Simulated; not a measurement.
# ZrN(001) slab, 2 layers: from the cell to its phonons, part 3 of 3

Aim: the vibrations of ZrN(001) slab, 2 layers, their spectra, and whether the structure is stable.

DFT PBEsol, scalar-relativistic, plane waves, PAW.

So far. Step 4 (Tight relaxation): The largest force component left is 0.062 meV/Å, within the tolerances set. Step 5 (Linear response at the zone centre): Before it was imposed, the acoustic sum rule was missed by 1.6e-5 eV/Å². Small misses are needed for a sound result but don't prove that mesh and cutoff are converged. The lowest optical mode is real, 155 cm⁻¹.

### 6. The dispersion

Stability and thermal properties need the whole zone. Linear response on a 4×4×1 q mesh gives force constants as far as a supercell of that size would.

The input, input.yaml:

```yaml
crystal:
  lattice:
    - [2.2180179138, 2.2180179138, 0.0]
    - [-2.2180179138, 2.2180179138, 0.0]
    - [0.0, 0.0, 28.38002776]
  atoms:
    - { symbol: "N", position: [0.5, 0.5, 0.2266972644] }
    - { symbol: "N", position: [0.0, 0.0, 0.3120618985] }
    - { symbol: Zr, position: [0.0, 0.0, 0.2318475232] }
    - { symbol: Zr, position: [0.5, 0.5, 0.3069116397] }
  periodic: [true, true, false]
kpoints:
  mp_grid: { grid: [12, 12, 1] }
hamiltonian:
  xc: pbesol
scf:
  occupations: { method: methfessel_paxton, width: 0.15 }
output:
  eigenvalues: true
phonons:
  method: dfpt
  qmesh: [4, 4, 1]
  temperatures: { t_max: 1000, t_step: 50 }
  qpath:
    path: [[0.0, 0.0, 0.0], [0.0, 0.5, 0.0], [0.5, 0.5, 0.0], [0.0, 0.0, 0.0]]
    npoints: 10
```

Command:

```bash
dft run input.yaml --threads 8 --pin off --max-ram 14336MiB --backend cpu --events-out ev --progress --plain --runs-dir out
```

Numbers of over 12 decimals in the logs are rounded to 6 here.

The log of the run:

```text
[...]
Crystal: 4 atoms, lattice volume = 279.237 Å³
Basis set: ecut = 420 eV, 5479 PW (Γ), exchange–correlation on 48×48×384 points (8 copies of the dense FFT grid, shifted against one another)
Bands: 21, of which v1, the nominal top of the filled ones, is band 17 counted from 1 (16 counted from 0)
Symmetry: 16 space group operations
k-points: 28 of 144 (irreducible under 8 space group operations)
[...]
SCF iter   1: F=—  HF=-9019.948386 eV  |F-HF|=—  |Δ(HF+E_count)|=         —  Δρ=3.86e-3  dr2=6.26e-2  ethr=1.77e-3  ⟨swp⟩=9.6  Hψ=4320  notcnv=0
[...]
SCF iter  11: F=-9019.939570 eV  HF=-9019.939570 eV  |F-HF|=0.00e0  |Δ(HF+E_count)|=  3.82e-11  S|Δr|=    0.00e0  Δρ=2.08e-8  dr2=1.11e-12  ethr=1.00e-12  ⟨swp⟩=15.0  Hψ=4827  notcnv=0
SCF 1 converged in 11 iterations: F = -9019.939570 eV  dr2 = 1.11e-12
[...]
phonons: the bands overlap, so this run is a metal and interpolates without the dipole-dipole term. If the crystal is really an insulator or semiconductor, its LO-TO splitting is missing
NSCF: frozen V_eff on 28 k-points
WARN: eigensolver did not converge in 5 slots of this pass, the one above among them; of largest residual over every band (k=5): 1 band(s) unlocked (lowest unlocked band 20, counted from 0; max residual 1.12e-3 eV among the unlocked bands, 1.12e-3 eV over every band); of lowest unlocked band (k=5): band 20
[...]
DFPT response loops at q = (0, 0, 0) (fractional): preconditioner auto → none (partly filled bands, converged f_vac=0.766); β = 0.50; Broyden in place of MSR1
[...]
SCF converged after 11 iterations
[...]
Free energy (F): -9019.939570 eV
[...]
Internal energy: -9019.939835 eV  (E = F + TS)
E sigma→0 (E₀):  -9019.939636 eV
Entropy (-TS):   0.000264 eV (0.066 meV/atom)
Fermi energy:    -2.628015 eV
[...]
--- Band table (eV; the first three rows and the last of 28) ---
  k-point 0: bands = [... 13 lower, -5.0408, -5.0408, -4.9715, -4.9715, -3.6654, -2.8843, -1.6573, -1.6573]
  k-point 1: bands = [... 13 lower, -5.5324, -5.3796, -5.2719, -4.5537, -3.2377, -2.8059, -1.7213, -1.5945]
  k-point 2: bands = [... 13 lower, -6.3290, -6.1023, -5.9520, -3.7724, -2.5759, -2.4052, -1.7685, -1.4086]
  k-point 27: bands = [... 13 lower, -6.0230, -5.9974, -5.9974, -4.6601, -4.6601, 0.3052, 0.3052, 0.8450]
--- Phonons (Γ-DFPT): 8 representative perturbations + reference (Σ response iterations 39) ---
  ASR residual: 3.599e-5 → 0.000e0 eV/Å²; symmetrization residual: 1.774e-6 eV/Å²
[...]
ASR residual per site (eV/Å²): 1.95e-5 2.22e-5 3.60e-5 3.07e-5
[...]
--- Phonons (arbitrary-q DFPT): 6 irreducible q on the 4×4×1 mesh ---
  q = [0.0000, 0.0000, 0.0000] (star 1, of the zone-centre solve; hermiticity 2.53e-7, symmetrization 4.07e-14, taken by the last average 1.69e-7): -0.00 -0.00 0.00 154.91 154.91 208.97 364.56 464.30 498.03 498.03 529.60 529.60
  q = [0.0000, 0.2500, 0.0000] (star 4, 8 solved perturbations in 912 linear systems a pass and spin channel, the states on 144 of 144 k-point pairs; hermiticity 2.60e-7, symmetrization 6.22e-11, taken by the last average 1.02e-6): 74.20 130.71 170.34 177.29 188.32 232.19 355.32 434.17 524.58 530.55 536.33 546.17
[...]
q = [0.2500, 0.2500, 0.0000] (star 4, 12 solved perturbations on 78 of 144 k-point pairs; hermiticity 2.48e-7, symmetrization 1.37e-10, taken by the last average 2.02e-7): 110.36 169.06 171.02 194.33 208.22 210.01 353.08 416.41 486.94 498.56 540.29 563.46
[...]
sum rule: each row above includes the acoustic sum rule's correction from the zone centre's row sums; it moved no ω² by more than (0.66 cm⁻¹)²
  mesh force constants: q→R imaginary residual 1.74e-18; ASR residual 3.599e-5 → 0.000e0 eV/Å²; symmetrization residual 3.553e-15 eV/Å²
  interpolated dispersion: 31 rows × 12 modes
  density of states and harmonic sums: on the 20×20×1 q-mesh, interpolated from the force constants of a 4×4×1 supercell (no non-analytic term)
  largest difference from the sums on the solved wave vectors: F 2.40e-2 eV, S 3.17e-5 and C_V 7.75e-6 eV/K
  zero-point energy: 0.246723 eV/cell   skipped modes (ω ≤ 0): 10, of them read as no rigid motion or as one in doubt: 7 (9.000e-2 modes/cell left out, lowest -31.32 cm⁻¹)   left out of the sums: 8.13e-3 of the cell's modes: C_V's classical limit lies that fraction below 3 k_B per atom; for a crystal, a wire or a layer, F and S can be off by more, and a phonons.interpolated_qmesh denser along its periods is the remedy for the sampling
```

The job ended after 6.3 min (8 threads of Arm Neoverse V1, shared host; peak memory 2.3 GiB).

Numbers from this step:

- sum-rule residual before enforcement: 3.60e-5 eV/Å²
- lowest frequency on the path: -31.32 cm⁻¹
- highest frequency on the path or at a solved wavevector: 576.3 cm⁻¹
- lowest mode on the q mesh (acoustic modes at Γ apart): 74.2 cm⁻¹

Frequencies (cm⁻¹) solved at each irreducible wavevector; negative means imaginary. Frequencies by wavevector, by row:

```tsv
q in reciprocal lattice units	star	mode 1	mode 2	mode 3	mode 4	mode 10	mode 11	mode 12
0 0 0	1	0	0	0	154.9	498	529.6	529.6
0 0.25 0	4	74.2	130.7	170.3	177.3	530.5	536.3	546.2
0 -0.5 0	2	144.1	144.1	168	168	531.4	576.3	576.3
0.25 0.25 0	4	110.4	169.1	171	194.3	498.6	540.3	563.5
0.25 -0.5 0	4	176.6	176.6	203.9	203.9	529.9	553.8	553.8
-0.5 -0.5 0	1	193.7	193.7	234.9	234.9	501.2	517.1	517.1
```

Interpolated from a 4×4×1 q mesh. Phonon branches along the path, in cm⁻¹:

```tsv
point	branch 1	branch 2	branch 3	branch 4	branch 9	branch 10	branch 11	branch 12
Γ	0	0	0	155	498	498	530	530
halfway	74	131	170	177	525	531	536	546
X	144	144	168	168	531	531	576	576
halfway	177	177	204	204	530	530	554	554
M	194	194	235	235	501	501	517	517
halfway	110	169	171	194	487	499	540	564
Γ	0	0	0	155	498	498	530	530
```

The phonon density of states has structure finer than the step of the table below, so its rows give means over 25 cm⁻¹, whole bins alone (the curve runs from -32.5 to 578 cm⁻¹). Peaks (cm⁻¹: height): 177.5: 0.0821, 192.5: 0.0688, 232.5: 0.06, 357.5: 0.0605, 532.5: 0.103, 562.5: 0.0520.

Tetrahedra on a 20×20×1 mesh, mean over bins of 5 cm-1. Interpolated from a 4×4×1 q mesh. Phonon density of states against wavenumber; means over each step:

wavenumber (cm⁻¹), phonon density of states (1/cm⁻¹/cell) and a bar:
```
        0      0.001 #
       25      0.002 #
       50      0.004 ##
       75      0.006 ###
      100      0.008 ####
      125      0.013 ######
      150      0.028 ############
      175      0.057 ##########################
      200      0.056 #########################
      225      0.040 ##################
      250      0.021 #########
      275      0.000 
      300      0.000 
      325      0.000 
      350      0.023 ##########
      375      0.026 ############
      400      0.015 #######
      425      0.009 ####
      450      0.007 ###
      475      0.001 
      500      0.032 ##############
      525      0.067 ##############################
      550      0.040 ##################
```

The partial phonon density of states has structure finer than the step of the table below, so its rows give means over 25 cm⁻¹, whole bins alone (the curve runs from -41.2 to 603 cm⁻¹). Peaks (cm⁻¹: height): N 356.0: 0.0381, 530.4: 0.0791; Zr 177.7: 0.0642, 230.4: 0.0417, 360.1: 0.00838.

Phonopy on the run's constants, 19x19x1 mesh, Gaussian sigma 4.6 cm-1. Interpolated from a 4×4×1 q mesh. The partial phonon density of states by wavenumber; means over each step; values in 1/cm⁻¹/cell:

```tsv
wavenumber (cm⁻¹)	N	Zr
-25	3.2e-4	0.00218
0	1.4e-4	9.0e-4
25	2.7e-4	0.00183
50	5.4e-4	0.00374
75	7.0e-4	0.00507
100	9.9e-4	0.00731
125	0.00164	0.0119
150	0.00358	0.0246
175	0.00409	0.0527
200	0.00388	0.0516
225	0.00259	0.0363
250	0.00141	0.0207
275	4.1e-5	9.1e-4
300	0	0
325	7.3e-6	1.4e-6
350	0.0182	0.00406
375	0.0208	0.00588
400	0.0120	0.00313
425	0.00708	0.00153
450	0.00563	9.3e-4
475	0.00178	1.6e-4
500	0.0304	0.00166
525	0.0623	0.00213
550	0.0407	6.3e-4
575	0.0208	1.2e-4
```

Symmetry leaves 6 wavevectors to solve. The lowest mode among them, the acoustic zeros apart, lies at q = (0, 0.25, 0) and is real, 74.2 cm⁻¹. Between them the interpolated path dips to 31i cm⁻¹.

### 7. What came out

```json
{"space group after relaxation (within 0.01 Å)": "P4/nmm", "area per atom": "2.46 Å²", "electronic character": "no gap on this mesh", "highest optical mode at the zone centre (no LO-TO term)": "530 cm⁻¹", "lowest optical zone-centre mode": "155 cm⁻¹", "lowest mode on the q mesh (acoustic modes at Γ apart)": "74.2 cm⁻¹", "highest frequency on the path or at a solved wavevector": "576 cm⁻¹", "imaginary modes on the 4×4×1 q mesh": "none"}
```

**Reading.** No mode is imaginary at the 6 irreducible wavevectors solved, but between them the interpolated path dips to 31.3i cm⁻¹, so stability is not settled. The optical modes at Γ span 155 to 530 cm⁻¹. The highest mode in this list at Γ, 529.6 cm⁻¹, is mostly motion of N (87 % of the kinetic energy). The interpolated path dips to 31i cm⁻¹ between the solved wavevectors, which may come from the interpolation; a denser q mesh would tell. With no gap, or one that is small against the smearing, the frequencies hang on the k mesh and the smearing, most of all near Kohn anomalies. In a sheet or slab the interpolated bending branch near Γ is rough, since the rotational sum rule isn't imposed. A phonon run warned that its eigensolver left some bands unconverged in a pass. The starting cell was built on a prototype and not taken from a measurement. These are harmonic frequencies at zero temperature: anharmonic shifts, linewidths and thermal expansion are left out.

[Logs are printed without paths, hosts, clocks, repeated set-up lines and the standing remarks that a program may print on its own settings, such as how far it seeks lower states.]

[Hosts, paths, dates, database ids (printed as entryN), source tags and the programs' standing remarks are cut or masked in the printed files.]
